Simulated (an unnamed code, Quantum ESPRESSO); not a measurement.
# Tuning the work function of Nb(100), part 5 of 9

Aim: how a monolayer of each of several elements shifts the work function of Nb(100).

Quantum ESPRESSO 7.5; plane-wave DFT, PBE, GBRV ultrasoft pseudopotentials; geometry by the unnamed code with PAW datasets.

So far. Step 6 (Self-consistent run, C overlayer): The covered face stands at 4.34 eV against 3.63 eV when clean. Step 6 (Self-consistent run, C overlayer): Inside the slab this potential holds the local part of the pseudopotentials, which can be repulsive at the nuclei; only its value in the vacuum has a meaning of its own.

### Step 7. Projected density of states, C overlayer

File C.pdos.in:

```
&projwfc
  prefix = 'C.esm'
  outdir = './out'
  filpdos = 'C.pdos'
  Emin = -12.063
  Emax = -0.063
  DeltaE = 0.1
  ngauss = 0
  degauss = 0.01
/
```

Launch:

```
$ OMP_NUM_THREADS=1 mpirun -n 2 projwfc.x -in C.pdos.in > C.pdos.out
```

Numbers of over 12 decimals in the logs are rounded to 6 here.

Output:

```text
[banner, memory and clock lines left out]
Program PROJWFC v.7.5 starts

          URL

     ./out/C.esm.save/

     IMPORTANT: XC functional enforced from input :
     Exchange-correlation= PBE
                           (   1   4   3   4   0   0   0)
     Any further DFT definition will be discarded
     Please, verify this is what you really want

     negative rho (up, down):  5.708E-03 0.000E+00

     Gaussian broadening (read from input): ngauss,degauss=   0    0.010000

     Calling projwave ....

  Problem Sizes
  natomwfc =           69
  nbnd     =           42
  nkstot   =           15
  npwx     =         4095
  nkb      =           98

     Atomic states used for projection
     (read from pseudopotential files):

     state #   1: atom   1 (Nb ), wfc  1 (l=0 m= 1)
     state #   2: atom   1 (Nb ), wfc  2 (l=1 m= 1)
     state #   3: atom   1 (Nb ), wfc  2 (l=1 m= 2)
     state #   4: atom   1 (Nb ), wfc  2 (l=1 m= 3)
     state #   5: atom   1 (Nb ), wfc  3 (l=2 m= 1)
     state #   6: atom   1 (Nb ), wfc  3 (l=2 m= 2)
     state #   7: atom   1 (Nb ), wfc  3 (l=2 m= 3)
     state #   8: atom   1 (Nb ), wfc  3 (l=2 m= 4)
     state #   9: atom   1 (Nb ), wfc  3 (l=2 m= 5)
     state #  10: atom   1 (Nb ), wfc  4 (l=0 m= 1)
     state #  11: atom   1 (Nb ), wfc  5 (l=1 m= 1)
     state #  12: atom   1 (Nb ), wfc  5 (l=1 m= 2)
     state #  13: atom   1 (Nb ), wfc  5 (l=1 m= 3)
     state #  14: atom   2 (Nb ), wfc  1 (l=0 m= 1)
     state #  15: atom   2 (Nb ), wfc  2 (l=1 m= 1)
     state #  16: atom   2 (Nb ), wfc  2 (l=1 m= 2)
     state #  17: atom   2 (Nb ), wfc  2 (l=1 m= 3)
     state #  18: atom   2 (Nb ), wfc  3 (l=2 m= 1)
     state #  19: atom   2 (Nb ), wfc  3 (l=2 m= 2)
     state #  20: atom   2 (Nb ), wfc  3 (l=2 m= 3)
     state #  21: atom   2 (Nb ), wfc  3 (l=2 m= 4)
     state #  22: atom   2 (Nb ), wfc  3 (l=2 m= 5)
     state #  23: atom   2 (Nb ), wfc  4 (l=0 m= 1)
     state #  24: atom   2 (Nb ), wfc  5 (l=1 m= 1)
     state #  25: atom   2 (Nb ), wfc  5 (l=1 m= 2)
     state #  26: atom   2 (Nb ), wfc  5 (l=1 m= 3)
     state #  27: atom   3 (Nb ), wfc  1 (l=0 m= 1)
     state #  28: atom   3 (Nb ), wfc  2 (l=1 m= 1)
     state #  29: atom   3 (Nb ), wfc  2 (l=1 m= 2)
     state #  30: atom   3 (Nb ), wfc  2 (l=1 m= 3)
     state #  31: atom   3 (Nb ), wfc  3 (l=2 m= 1)
     state #  32: atom   3 (Nb ), wfc  3 (l=2 m= 2)
     state #  33: atom   3 (Nb ), wfc  3 (l=2 m= 3)
     state #  34: atom   3 (Nb ), wfc  3 (l=2 m= 4)
     state #  35: atom   3 (Nb ), wfc  3 (l=2 m= 5)
     state #  36: atom   3 (Nb ), wfc  4 (l=0 m= 1)
     state #  37: atom   3 (Nb ), wfc  5 (l=1 m= 1)
     state #  38: atom   3 (Nb ), wfc  5 (l=1 m= 2)
     state #  39: atom   3 (Nb ), wfc  5 (l=1 m= 3)
     state #  40: atom   4 (Nb ), wfc  1 (l=0 m= 1)
     state #  41: atom   4 (Nb ), wfc  2 (l=1 m= 1)
     state #  42: atom   4 (Nb ), wfc  2 (l=1 m= 2)
     state #  43: atom   4 (Nb ), wfc  2 (l=1 m= 3)
     state #  44: atom   4 (Nb ), wfc  3 (l=2 m= 1)
     state #  45: atom   4 (Nb ), wfc  3 (l=2 m= 2)
     state #  46: atom   4 (Nb ), wfc  3 (l=2 m= 3)
     state #  47: atom   4 (Nb ), wfc  3 (l=2 m= 4)
     state #  48: atom   4 (Nb ), wfc  3 (l=2 m= 5)
     state #  49: atom   4 (Nb ), wfc  4 (l=0 m= 1)
     state #  50: atom   4 (Nb ), wfc  5 (l=1 m= 1)
     state #  51: atom   4 (Nb ), wfc  5 (l=1 m= 2)
     state #  52: atom   4 (Nb ), wfc  5 (l=1 m= 3)
     state #  53: atom   5 (Nb ), wfc  1 (l=0 m= 1)
     state #  54: atom   5 (Nb ), wfc  2 (l=1 m= 1)
     state #  55: atom   5 (Nb ), wfc  2 (l=1 m= 2)
     state #  56: atom   5 (Nb ), wfc  2 (l=1 m= 3)
     state #  57: atom   5 (Nb ), wfc  3 (l=2 m= 1)
     state #  58: atom   5 (Nb ), wfc  3 (l=2 m= 2)
     state #  59: atom   5 (Nb ), wfc  3 (l=2 m= 3)
     state #  60: atom   5 (Nb ), wfc  3 (l=2 m= 4)
     state #  61: atom   5 (Nb ), wfc  3 (l=2 m= 5)
     state #  62: atom   5 (Nb ), wfc  4 (l=0 m= 1)
     state #  63: atom   5 (Nb ), wfc  5 (l=1 m= 1)
     state #  64: atom   5 (Nb ), wfc  5 (l=1 m= 2)
     state #  65: atom   5 (Nb ), wfc  5 (l=1 m= 3)
     state #  66: atom   6 (C  ), wfc  1 (l=0 m= 1)
     state #  67: atom   6 (C  ), wfc  2 (l=1 m= 1)
     state #  68: atom   6 (C  ), wfc  2 (l=1 m= 2)
     state #  69: atom   6 (C  ), wfc  2 (l=1 m= 3)

[... projections of each state ...]
Lowdin Charges:

     Atom #   1: total charge =  12.9011, s =  2.2920,
     Atom #   1: total charge =  12.9011, p =  6.6093, pz=  2.1403, px=  2.2345, py=  2.2345,
     Atom #   1: total charge =  12.9011, d =  3.9998, dz2=  0.8213, dxz=  0.7885, dyz=  0.7885, dx2-y2=  0.7964, dxy=  0.8051,
     Atom #   2: total charge =  13.0779, s =  2.2023,
     Atom #   2: total charge =  13.0779, p =  6.7917, pz=  2.2701, px=  2.2608, py=  2.2608,
     Atom #   2: total charge =  13.0779, d =  4.0839, dz2=  0.7341, dxz=  0.8887, dyz=  0.8887, dx2-y2=  0.6858, dxy=  0.8866,
     Atom #   3: total charge =  13.0498, s =  2.1850,
     Atom #   3: total charge =  13.0498, p =  6.7252, pz=  2.2517, px=  2.2367, py=  2.2367,
     Atom #   3: total charge =  13.0498, d =  4.1396, dz2=  0.6742, dxz=  0.9039, dyz=  0.9039, dx2-y2=  0.7438, dxy=  0.9139,
     Atom #   4: total charge =  12.9528, s =  2.1811,
     Atom #   4: total charge =  12.9528, p =  6.7887, pz=  2.2518, px=  2.2684, py=  2.2684,
     Atom #   4: total charge =  12.9528, d =  3.9830, dz2=  0.7913, dxz=  0.7970, dyz=  0.7970, dx2-y2=  0.7585, dxy=  0.8393,
     Atom #   5: total charge =  12.6987, s =  2.1899,
     Atom #   5: total charge =  12.6987, p =  6.6694, pz=  2.1606, px=  2.2544, py=  2.2544,
     Atom #   5: total charge =  12.6987, d =  3.8394, dz2=  0.6611, dxz=  0.8772, dyz=  0.8772, dx2-y2=  0.6185, dxy=  0.8054,
     Atom #   6: total charge =   4.2554, s =  1.1780,
     Atom #   6: total charge =   4.2554, p =  3.0774, pz=  1.0087, px=  1.0344, py=  1.0344,
     Atom #   6: total charge =   4.2554, d =  0.0000, dz2=  0.0000, dxz=  0.0000, dyz=  0.0000, dx2-y2=  0.0000, dxy=  0.0000,
     Spilling Parameter:   0.0009

Note: The following floating-point exceptions are signalling: IEEE_DIVIDE_BY_ZERO IEEE_UNDERFLOW_FLAG IEEE_DENORMAL
Note: The following floating-point exceptions are signalling: IEEE_DIVIDE_BY_ZERO IEEE_UNDERFLOW_FLAG IEEE_DENORMAL
```

Numbers from this step:

| Quantity | Value |
| --- | --- |
| spilling of the projection | 9.00e-4 |

Projected DOS an atom over height of the atomic layer and energy from the Fermi level. Columns are the atomic layers from the bottom up.

Ten even steps from '0' (0.00 states/eV) to '9' (3.21 states/eV), each cell a mean:
```
41111
72221
93241
42342
43431
54641
45532
45322
33332
34334
24433
11122
00011
00001
00000
00000
00000
00000
00000
00000
00000
00000
```
Columns: height of the atomic layer (Å) from -3.54 to 3.42 (not evenly spaced); rows upwards: energy from the Fermi level (eV) from -8.00 to 1.10.

The atomic orbitals miss 0.1 % of the occupied states; for empty states the projections can miss much more.

### Step 8. Relaxation with the unnamed code, N overlayer

Level of this step: plane-wave DFT, PBE, unnamed-code PAW (unnamed code).

System of this step: Nb(100), 5 layers, one monolayer of N on hollow sites. The cell holds 6 atoms: 5 Nb and 1 N. Its edges and angles: a = 3.300 Å, b = 3.300 Å, c = 25.600 Å, α = 90.0°, β = 90.0°, γ = 90.0°. It derives from Nb. Vacuum lies along c.

File input.yaml:

```yaml
crystal:
  lattice:
    - [3.3, 0.0, 0.0]
    - [0.0, 3.3, 0.0]
    - [0.0, 0.0, 25.6]
  atoms:
    - { symbol: Nb, position: [0.0, 0.0, 0.32421875] }
    - { symbol: Nb, position: [0.5, 0.5, 0.388671875] }
    - { symbol: Nb, position: [0.0, 0.0, 0.453125] }
    - { symbol: Nb, position: [0.5, 0.5, 0.517578125] }
    - { symbol: Nb, position: [0.0, 0.0, 0.58203125] }
    - { symbol: "N", position: [0.5, 0.5, 0.6096526086] }
kpoints:
  mp_grid: { grid: [8, 8, 1] }
hamiltonian:
  xc: pbe
scf:
  occupations: { method: fermi_dirac, width: 0.1 }
  convergence: { dr2_threshold: 1.0e-08 }
efield:
  axis: 3
  dipole_correction: true
  ramp_position: 0.97
  ramp_width: 0.04
relax:
  f_tol: 0.01
  constraints: [{ sites: [0, 1, 2] }]
output:
  write_potential: true
  write_density: true
  volumetric_format: npy
```

Launch:

```
$ dft run input.yaml --threads 2 --pin off --max-ram 4096MiB --backend cpu --events-out ev --progress --plain --runs-dir out
```

Output:

```text
[...]
Crystal: 6 atoms, lattice volume = 278.784 Å³
Basis set: ecut = 420 eV, 5549 PW (Γ), exchange–correlation on 48×48×360 points (8 copies of the dense FFT grid, shifted against one another)
Bands: 42, of which v1, the nominal top of the filled ones, is band 35 counted from 1 (34 counted from 0)
Symmetry: 8 space group operations
[...]
F+E_penalty+E_count = -23144.68145693 eV   max|allowed force component| = 2.188e-3 eV/Å
  atoms:
    - { symbol: Nb, position: [0.0, 0.0, 0.32421875] }
    - { symbol: Nb, position: [0.5, 0.5, 0.388672] }
    - { symbol: Nb, position: [0.0, 0.0, 0.453125] }
    - { symbol: Nb, position: [0.5, 0.5, 0.517002] }
    - { symbol: Nb, position: [0, 0.0, 0.588351] }
    - { symbol: N, position: [0.5, 0.5, 0.600152] }
[key lines of the parts left out:]
SCF converged after 7 iterations
Free energy (F): -23144.681457 eV
Fermi energy:    3.772682 eV
Dipole field:    D = 0.004007 V/Å  (p = 0.006174 e·Å, saw-weighted, corrected)
Work function:   Φ+ = 3.6246 eV   Φ− = 3.7272 eV
```

The job ended after 35 s (2 threads; peak memory 0.58 GiB).

The steps of the relaxation:

| step | energy less that of the first step (eV) | largest force component (eV/Å) |
| --- | --- | --- |
| 1 | 0.0000 | 3.2842 |
| 2 | -0.5733 | 0.8455 |
| 3 | -0.5794 | 0.8883 |
| 4 | -0.6208 | 0.1185 |
| 5 | -0.6213 | 0.0022 |

The atoms that moved most (Å):

| atom | dx | dy | dz | length |
| --- | --- | --- | --- | --- |
| N6 | 0.000 | 0.000 | -0.243 | 0.243 |
| Nb5 | 0.000 | 0.000 | 0.162 | 0.162 |
| Nb4 | 0.000 | 0.000 | -0.015 | 0.015 |

The relaxed structure:

```xyz
6
Lattice="3.3000 0.0000 0.0000 0.0000 3.3000 0.0000 0.0000 0.0000 25.6000" Properties=species:S:1:pos:R:3
Nb    0.0000    0.0000    8.3000
Nb    1.6500    1.6500    9.9500
Nb    0.0000    0.0000   11.6000
Nb    1.6500    1.6500   13.2353
Nb    0.0000    0.0000   15.0618
N     1.6500    1.6500   15.3639
```

The relaxation lowers the energy by 104 meV an atom. Held were the atoms numbered 1, 2 and 3; the forces quoted are those on the free ones.

Read from the output:

```
free energy                     : -23144.6815 eV
energy at zero smearing         : -23144.5720 eV
smearing term TS                : 0.2189 eV
Fermi energy                    : 3.773 eV
work function of the upper face : 3.625 eV
work function of the lower face : 3.727 eV
dipole along the normal         : 0.006174 e·Å
```

(Continued in part 6 of 9.)

[Logs are printed without paths, hosts, clocks, repeated set-up lines and the standing remarks that a program may print on its own settings, such as how far it seeks lower states.]

[Hosts, paths, dates, database ids (printed as entryN), source tags and the programs' standing remarks are cut or masked in the printed files.]

[Maps of the electrostatic potential energy from the unnamed code leave out the sawtooth potential of an applied field or a dipole correction, so their vacuum need not be flat; planar profiles and work functions include it.]
